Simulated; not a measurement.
**λ, α²F and ρ(T) of NbSnPt in the AlB2 type**

How good a conductor is NbSnPt in the AlB2 type when only phonons scatter, and how much computing does the answer need?

Method: DFT PBE, scalar-relativistic, plane waves, PAW; PAW set soft_1.

This is a report of a sequence of runs, with most program output left out.

The structure was built from a prototype and need not be the compound's stable phase.

### Step 1. The starting structure

It takes space group P-6m2 (No. 187, hexagonal). Conventional cell: a = 4.042 Å, b = 4.042 Å, c = 4.244 Å, α = 90.00°, β = 90.00°, γ = 120.00°. Nearest to Nb lie 6 Pt at 3.15 Å and 6 Sn at 3.15 Å. Sn has 3 Pt at 2.33 Å and 6 Nb at 3.15 Å nearest. Nearest to Pt lie 3 Sn at 2.33 Å and 6 Nb at 3.15 Å. Farther neighbours are not listed.

### Step 2. Rough relaxation

The start is far from rest, so a relaxation with loose thresholds does the first part.

input.yaml

```yaml
crystal:
  lattice:
    - [4.04151, 0.0, 0.0]
    - [-2.02075, 3.50005, 0.0]
    - [0.0, 0.0, 4.24359]
  atoms:
    - { symbol: Nb, position: [0.0, 0.0, 0.0] }
    - { symbol: Sn, position: [0.33333333, 0.66666667, 0.5] }
    - { symbol: Pt, position: [0.66666667, 0.33333333, 0.5] }
kpoints:
  mp_grid: { grid: [6, 6, 6] }
hamiltonian:
  xc: pbe
  pseudopotentials: { kind: paw, paw: { folder: soft_1 } }
scf:
  occupations: { method: gaussian, width: 0.1 }
output:
  forces: true
  stress: true
  eigenvalues: true
relax:
  adjacent_minimum: "off"
  f_tol: 0.05
  max_steps: 80
  cell: { stress_tol: 0.5 }
```

Launch:

```
> dft run input.yaml --threads 4 --pin off --max-ram 12288MiB --backend cpu --events-out ev --progress --plain --runs-dir out
```

It took 14 s on 4 threads of Arm Neoverse V1, shared host; peak memory 0.42 GiB.

Relaxation path:

```csv
step,energy less that of the first step (eV),largest force component (eV/Å),pressure (GPa),volume (Å³)
1,0.0000,0.0000,17.57,60.03
2,-1.0047,0.0000,0.10,63.56
3,-1.4042,0.0000,-0.94,62.00
4,-1.7381,0.0000,-0.78,60.07
5,-2.0444,0.0000,0.03,58.10
6,-2.3304,0.0000,0.99,56.25
7,-2.5227,0.0000,2.51,54.54
8,-2.5333,0.0000,-3.02,56.02
9,-2.5435,0.0000,0.01,55.05
10*,-2.5509,0.0000,0.29,55.05
```

Relaxation steps marked * repeat the geometry before them on a plane-wave basis chosen anew for their cell, so energy and pressure can jump there.

The run keeps the 12 symmetry operations that it works with, so distortions that break them were not tested.

```csv
cell as run,before,after,change
a (Å),4.042,4.592,+13.6 %
b (Å),4.042,4.592,+13.6 %
c (Å),4.244,3.015,-29.0 %
volume (Å³/atom),20.01,18.35,-8.3 %
```

Final coordinates:

```
Nb Sn Pt
1.0
     4.59187    0.00000    0.00000
    -2.29593    3.97668    0.00000
     0.00000    0.00000    3.01492
Nb Sn Pt
1 1 1
Direct
  0.00000 0.00000 0.00000
  0.33333 0.66667 0.50000
  0.66667 0.33333 0.50000
```

This step gave:

* pressure: 0.2925 GPa
* volume per atom: 18.35 Å³/atom
* metallic on mesh: yes
* gap on the k-mesh: 0 eV

The largest force is now zero by symmetry and the largest stress component 0.47 GPa.

### Step 3. Relaxing cell and atoms

The structure is brought to rest under this functional.

input.yaml, the sections that differ from step 2:

```yaml
crystal:
  lattice:
    - [4.5918706127, -3.2799e-06, 0.0]
    - [-2.2959324659, 3.9766782415, 0.0]
    - [0.0, 0.0, 3.0149236827]
  atoms:
    - { symbol: Nb, position: [0.0, 0.0, 0.0] }
    - { symbol: Sn, position: [0.3333333333, 0.6666666667, 0.5] }
    - { symbol: Pt, position: [0.6666666667, 0.3333333333, 0.5] }
kpoints:
  mp_grid: { grid: [9, 9, 10] }
relax:
  adjacent_minimum: "off"
  f_tol: 0.005
  max_steps: 80
  cell: { stress_tol: 0.05 }
# hamiltonian, scf, output: as in step 2
```

The job ended after 15 s (4 threads; peak memory 0.48 GiB).

Little changed from the start: no atom moved by 0.005 Å and no cell edge by 0.1 %.

Numbers from this step:

| Item | Value |
| --- | --- |
| pressure | -0.002828 GPa |
| volume per atom | 18.38 Å³/atom |

The largest force is now zero by symmetry and the largest stress component 0.012 GPa.

### Step 4. Tight relaxation

No force is left; the cell is relaxed once more with another smearing and tight thresholds.

input.yaml, the sections that differ from step 3:

```yaml
crystal:
  lattice:
    - [4.595305477, -3.2823e-06, 0.0]
    - [-2.2976498959, 3.9796529224, 0.0]
    - [0.0, 0.0, 3.0159308174]
  atoms:
    - { symbol: Nb, position: [0.0, 0.0, 0.0] }
    - { symbol: Sn, position: [0.3333333333, 0.6666666667, 0.5] }
    - { symbol: Pt, position: [0.6666666667, 0.3333333333, 0.5] }
kpoints:
  mp_grid: { grid: [6, 6, 10] }
scf:
  occupations: { method: methfessel_paxton, width: 0.2 }
relax:
  adjacent_minimum: "off"
  f_tol: 0.001
  max_steps: 60
  cell: { stress_tol: 0.01 }
# hamiltonian, output: as in step 3
```

It took 11 s on 4 threads; peak memory 0.45 GiB.

Step by step:

```csv
step,energy less that of the first step (eV),largest force component (eV/Å),pressure (GPa),volume (Å³)
1,0.0000,0.0000,-0.01,55.15
2,0.0000,0.0000,-0.06,55.19
3,-0.0001,0.0000,0.03,55.15
4,-0.0001,0.0000,-0.03,55.17
5,-0.0001,0.0000,0.00,55.16
6,-0.0001,0.0000,0.00,55.16
```

The log counts 1 steps on a newly chosen plane-wave basis, not all of them marked here; energy and pressure can jump at such steps.

```
conventional cell, symmetrised  before  after  change
                         a (Å)   4.595  4.593  -0.1 %
                         b (Å)   4.595  4.593  -0.1 %
                         c (Å)   3.016  3.020  +0.1 %
              volume (Å³/atom)   18.38  18.39  +0.0 %
```

The relaxed structure:

```xyz
3
Lattice="4.5930 0.0000 0.0000 -2.2965 3.9776 0.0000 0.0000 0.0000 3.0196" Properties=species:S:1:pos:R:3 pbc="T T T"
Nb    0.0000    0.0000    0.0000
Sn    0.0000    2.6518    1.5098
Pt    2.2965    1.3259    1.5098
```

This step gave:

```
pressure        : 1.27e-4 GPa
volume per atom : 18.39 Å³/atom
```

The largest force is now zero by symmetry and the largest stress component 1.6e-4 GPa, small enough for phonons.

### Step 5. Lattice stability: q 2×2×2, k 4×4×6

Couplings are defined for a stable lattice alone, so phonons come first.

input.yaml

```yaml
crystal:
  lattice:
    - [4.5929722481, -3.2807e-06, 0.0]
    - [-2.2964832829, 3.9776322861, 0.0]
    - [0.0, 0.0, 3.0195679355]
  atoms:
    - { symbol: Nb, position: [0.0, 0.0, 0.0] }
    - { symbol: Sn, position: [0.3333333333, 0.6666666667, 0.5] }
    - { symbol: Pt, position: [0.6666666667, 0.3333333333, 0.5] }
kpoints:
  mp_grid: { grid: [4, 4, 6] }
hamiltonian:
  xc: pbe
  pseudopotentials: { kind: paw, paw: { folder: soft_1 } }
scf:
  occupations: { method: methfessel_paxton, width: 0.2 }
output:
  eigenvalues: true
phonons:
  method: dfpt
  qmesh: [2, 2, 2]
  temperatures: { t_max: 1000, t_step: 50 }
  qpath:
    path:
      - [[0.0, 0.0, 0.0], [0.5, 0.0, 0.0], [0.33333333, 0.33333333, 0.0], [0.0, 0.0, 0.0], [0.0, 0.0, 0.5], [0.5, 0.0, 0.5], [0.33333333, 0.33333333, 0.5], [0.0, 0.0, 0.5]]
      - [[0.5, 0.0, 0.5], [0.5, 0.0, 0.0]]
      - [[0.33333333, 0.33333333, 0.5], [0.33333333, 0.33333333, 0.0]]
    npoints: 10
```

Wall time 50 s (4 threads); peak memory 0.58 GiB.

Numbers from this step:

```
zero point energy                                                              : 0.06991 eV/cell
share of imaginary modes in the plain interpolation between solved wavevectors : 0
highest frequency, solved or plainly interpolated                              : 215.4 cm⁻¹
Debye temperature (second moment)                                              : 254 K
```

Solved on the 2×2×2 mesh alone; all other wavevectors are interpolated. The phonon branches at the labelled points (cm⁻¹):

```csv
point,branch 1,branch 2,branch 3,branch 4,branch 5,branch 6,branch 7,branch 8,branch 9
Γ,0,0,0,56,119,147,147,207,207
halfway,26,38,60,83,114,128,131,204,212
M,42,55,68,94,106,108,137,197,215
halfway,34,60,68,95,104,105,144,199,213
K,27,65,67,91,101,105,149,202,209
halfway,25,44,61,93,112,121,131,203,212
Γ,0,0,0,56,119,147,147,207,207
halfway,53,59,59,106,139,152,152,203,203
A,60,82,82,142,159,160,160,197,197
halfway,66,73,83,137,140,159,184,194,198
L,63,70,106,112,134,158,192,197,200
halfway,57,70,110,117,130,164,180,195,206
H,51,71,116,119,127,170,172,193,209
halfway,67,69,86,136,137,161,187,189,202
A,60,82,82,142,159,160,160,197,197
jump to L,63,70,106,112,134,158,192,197,200
halfway,54,66,94,108,116,132,163,197,209
M,42,55,68,94,106,108,137,197,215
jump to H,51,71,116,119,127,170,172,193,209
halfway,40,69,98,112,118,125,169,195,208
K,27,65,67,91,101,105,149,202,209
```

Lowest modes at the softest wavevector of the mesh. The modes at q = (0.500, 0.000, 0.000) (shares of kinetic energy by element, %):

```
mode  frequency (cm⁻¹)  Nb %  Sn %  Pt %
   1              42.5     1    35    64
   2              54.7    11    40    49
   3              68.0     0    55    45
   4              94.3    18    22    60
   5             105.7    89     5     6
   6             108.4    85     6     9
```

Displacements in mode 1 (42.5 cm⁻¹), the largest set to 1, in the home cell:
```
Nb1  0.10 -0.17  0.00
Sn2  0.54 -0.94  0.00
Pt3  0.58 -1.00  0.00
```

Displacements in mode 2 (54.7 cm⁻¹), the largest set to 1, in the home cell:
```
Nb1  0.00  0.00  0.60
Sn2  0.00  0.00  1.00
Pt3  0.00  0.00 -0.87
```

Among the solved wavevectors the lowest mode, translations apart, is 42.5 cm⁻¹, so these are real on this k mesh.

### Step 6. Resistivity: q 2×2×2, k 4×4×6, scattering 8×8×8

The cheapest meshes give a first estimate and the cost of a run.

Changes to input.yaml since step 5:

```diff
@@ -28 +28,6 @@
     npoints: 10
+  electrical_resistivity:
+    mesh: [8, 8, 8]
+    temperatures: [20.0, 50.0, 77.0, 100.0, 150.0, 200.0, 300.0, 400.0, 600.0, 800.0]
+  superconductivity: { mesh: [8, 8, 8], eliashberg_equations: false }
+  electron_occupations: "off"
```

Elapsed: 95 s, on 4 threads; peak memory 0.72 GiB.

Numbers from this step:

```yaml
resistivity_at_300_k: 71.14 μΩ cm, mean of the axes
coupling_constant_lambda: 0.9155
density_of_states_at_the_fermi_level: 1.391 states/eV a spin and cell
log_mean_phonon_energy_omega_log: 8.853 meV
transport_coupling_constant_lambda_tr: 0.8071, 0.8071, 0.9389 (xx, yy, zz)
drude_plasma_energy: 3.517, 3.517, 4.261 eV (xx, yy, zz)
resistivity_times_mean_free_path: 15.03, 15.03, 9.25 × 10⁻¹⁶ Ω m² (xx, yy, zz)
second_moment_phonon_energy_omega: 11.11 meV
```

The Eliashberg function α²F has structure finer than the step of the table below, so its rows give means over 1 meV, whole bins alone (the curve runs from 0.104 to 26.6 meV). Peaks (meV: height): α²F 8.5: 1.51, 17.0: 0.271; α²F tr 8.5: 0.936, 12.2: 0.299, 17.0: 0.370, 19.7: 0.273, 24.1: 0.187.

The Eliashberg function α²F by phonon energy; means over each step:

| phonon energy (meV) | α²F | α²F tr |
| --- | --- | --- |
| 1 | 3.0e-4 | 1.3e-4 |
| 2 | 0.00391 | 0.00219 |
| 3 | 0.0163 | 0.0134 |
| 4 | 0.0951 | 0.123 |
| 5 | 0.131 | 0.160 |
| 6 | 0.159 | 0.155 |
| 7 | 0.423 | 0.310 |
| 8 | 1.05 | 0.684 |
| 9 | 0.361 | 0.248 |
| 10 | 0.108 | 0.110 |
| 11 | 0.0989 | 0.119 |
| 12 | 0.153 | 0.220 |
| 13 | 0.144 | 0.191 |
| 14 | 0.164 | 0.203 |
| 15 | 0.189 | 0.251 |
| 16 | 0.211 | 0.273 |
| 17 | 0.256 | 0.342 |
| 18 | 0.163 | 0.182 |
| 19 | 0.179 | 0.194 |
| 20 | 0.127 | 0.143 |
| 21 | 0.0581 | 0.0539 |
| 22 | 0.0663 | 0.0633 |
| 23 | 0.0532 | 0.0630 |
| 24 | 0.121 | 0.147 |
| 25 | 0.128 | 0.141 |
| 26 | 0.0718 | 0.0981 |

By its own test the run is not converged in the mesh. λ = 0.915 and 71.1 μΩ cm at 300 K. The run's own test puts 33 % between its two finest meshes on the component of the resistivity at 300 K that moves most, so it is not converged. By the run's own test λ moves by 35 % between its two finest scattering meshes.

### Step 7. Resistivity: q 3×3×2, k 6×6×8, scattering 8×8×12

The next rung changes the q mesh, which sets the reach of the force constants and couplings; the k mesh of the density and its response; the scattering mesh, which samples the Fermi surface.

Changes to input.yaml since step 6:

```diff
@@ -10,3 +10,3 @@
 kpoints:
-  mp_grid: { grid: [4, 4, 6] }
+  mp_grid: { grid: [6, 6, 8] }
 hamiltonian:
@@ -20,3 +20,3 @@
   method: dfpt
-  qmesh: [2, 2, 2]
+  qmesh: [3, 3, 2]
   temperatures: { t_max: 1000, t_step: 50 }
@@ -29,5 +29,4 @@
   electrical_resistivity:
-    mesh: [8, 8, 8]
+    mesh: [8, 8, 12]
     temperatures: [20.0, 50.0, 77.0, 100.0, 150.0, 200.0, 300.0, 400.0, 600.0, 800.0]
-  superconductivity: { mesh: [8, 8, 8], eliashberg_equations: false }
-  electron_occupations: "off"
+  superconductivity: { mesh: [8, 8, 12] }
```

Elapsed: 5.9 min, on 4 threads; peak memory 1 GiB; 23 min of CPU time.

This step gave:

```
zero point energy                                 : 0.06839 eV/cell
highest frequency, solved or plainly interpolated : 214.9 cm⁻¹
Debye temperature (second moment)                 : 249 K
resistivity at 300 K                              : 75.33 μΩ cm, mean of the axes
coupling constant λ                               : 1.037
density of states at the Fermi level              : 1.419 states/eV a spin and cell
log mean phonon energy ħω_log                     : 8.262 meV
transport coupling constant λ_tr                  : 0.9194, 0.9194, 1.101 (xx, yy, zz)
Drude plasma energy                               : 3.551, 3.551, 4.396 eV (xx, yy, zz)
resistivity times mean free path                  : 15.13, 15.13, 8.633 × 10⁻¹⁶ Ω m² (xx, yy, zz)
second-moment phonon energy ħω₂                   : 10.19 meV
```

The Eliashberg function α²F has structure finer than the step of the table below, so its rows give means over 1 meV, whole bins alone (the curve runs from 0.104 to 26.5 meV). Peaks (meV: height): α²F 6.6: 1.21, 7.4: 1.22, 17.4: 0.448, 24.3: 0.174; α²F tr 6.6: 0.973, 7.0: 0.960, 12.2: 0.313, 15.9: 0.389, 17.4: 0.509, 24.3: 0.184.

Table of Eliashberg function α²F by phonon energy; means over each step:

| phonon energy (meV) | α²F | α²F tr |
| --- | --- | --- |
| 1 | 1.2e-4 | 5.3e-5 |
| 2 | 0.00190 | 0.00115 |
| 3 | 0.00841 | 0.00703 |
| 4 | 0.0503 | 0.0692 |
| 5 | 0.152 | 0.186 |
| 6 | 0.526 | 0.421 |
| 7 | 1.14 | 0.911 |
| 8 | 0.577 | 0.437 |
| 9 | 0.123 | 0.130 |
| 10 | 0.0901 | 0.108 |
| 11 | 0.0919 | 0.120 |
| 12 | 0.159 | 0.225 |
| 13 | 0.137 | 0.169 |
| 14 | 0.164 | 0.203 |
| 15 | 0.267 | 0.328 |
| 16 | 0.277 | 0.337 |
| 17 | 0.302 | 0.330 |
| 18 | 0.177 | 0.175 |
| 19 | 0.0483 | 0.0570 |
| 20 | 0.0340 | 0.0365 |
| 21 | 0.0363 | 0.0353 |
| 22 | 0.0492 | 0.0483 |
| 23 | 0.0446 | 0.0513 |
| 24 | 0.126 | 0.144 |
| 25 | 0.0909 | 0.1000 |
| 26 | 0.0578 | 0.0810 |

By its own test the run is not converged in the mesh. λ = 1.04 and 75.3 μΩ cm at 300 K, against 0.915 and 71.1 in the run with q 2×2×2, k 4×4×6, scattering 8×8×8 (+13.3 % and +5.9 %). The run's own test puts 55 % between its two finest meshes on the component of the resistivity at 300 K that moves most, more than that change. By the run's own test λ moves by 26 % between its two finest scattering meshes.

### Step 8. Resistivity: scattering mesh 12×12×16

The next rung changes the scattering mesh, which samples the Fermi surface.

Changes to input.yaml since step 7:

```diff
@@ -29,4 +29,4 @@
   electrical_resistivity:
-    mesh: [8, 8, 12]
+    mesh: [12, 12, 16]
     temperatures: [20.0, 50.0, 77.0, 100.0, 150.0, 200.0, 300.0, 400.0, 600.0, 800.0]
-  superconductivity: { mesh: [8, 8, 12] }
+  superconductivity: { mesh: [12, 12, 16] }
```

Wall time 6.9 min (4 threads); peak memory 1.1 GiB.

Numbers from this step:

- resistivity at 300 K: 65.9 μΩ cm, mean of the axes
- coupling constant λ: 1.055
- density of states at the Fermi level: 1.413 states/eV a spin and cell
- log mean phonon energy ħω_log: 8.253 meV
- transport coupling constant λ_tr: 0.9014, 0.9014, 1.086 (xx, yy, zz)
- Drude plasma energy: 3.789, 3.789, 4.415 eV (xx, yy, zz)
- resistivity times mean free path: 13.85, 13.85, 8.871 × 10⁻¹⁶ Ω m² (xx, yy, zz)
- second-moment phonon energy ħω₂: 10.18 meV

By its own test the run is not converged in the mesh. λ = 1.05 and 65.9 μΩ cm at 300 K, against 1.04 and 75.3 in the run with q 3×3×2, k 6×6×8, scattering 8×8×12 (+1.7 % and -12.5 %). The run's own test puts 16 % between its two finest meshes on the component of the resistivity at 300 K that moves most, more than that change.

### Step 9. Cost and result by level

Times are for 4 threads of Arm Neoverse V1, shared host. The runs compared:

| no. | run | resistivity at 300 K (μΩ cm, mean of the axes) | coupling constant λ | log mean phonon energy ħω_log (meV) | time | memory (GiB) |
| --- | --- | --- | --- | --- | --- | --- |
| 1 | q 2×2×2, k 4×4×6, scattering 8×8×8 | 71.14 | 0.9155 | 8.853 | 95 s | 0.72 |
| 2 | q 3×3×2, k 6×6×8, scattering 8×8×12 | 75.33 | 1.037 | 8.262 | 5.9 min | 1.0 |
| 3 | q 3×3×2, k 6×6×8, scattering 12×12×16 | 65.9 | 1.055 | 8.253 | 6.9 min | 1.1 |

(Continued in part 2 of 2.)

[Logs are printed without paths, hosts, clocks, repeated set-up lines and the standing remarks that a program may print on its own settings, such as how far it seeks lower states.]

[Hosts, paths, dates, database ids (printed as entryN), source tags and the programs' standing remarks are cut or masked in the printed files.]
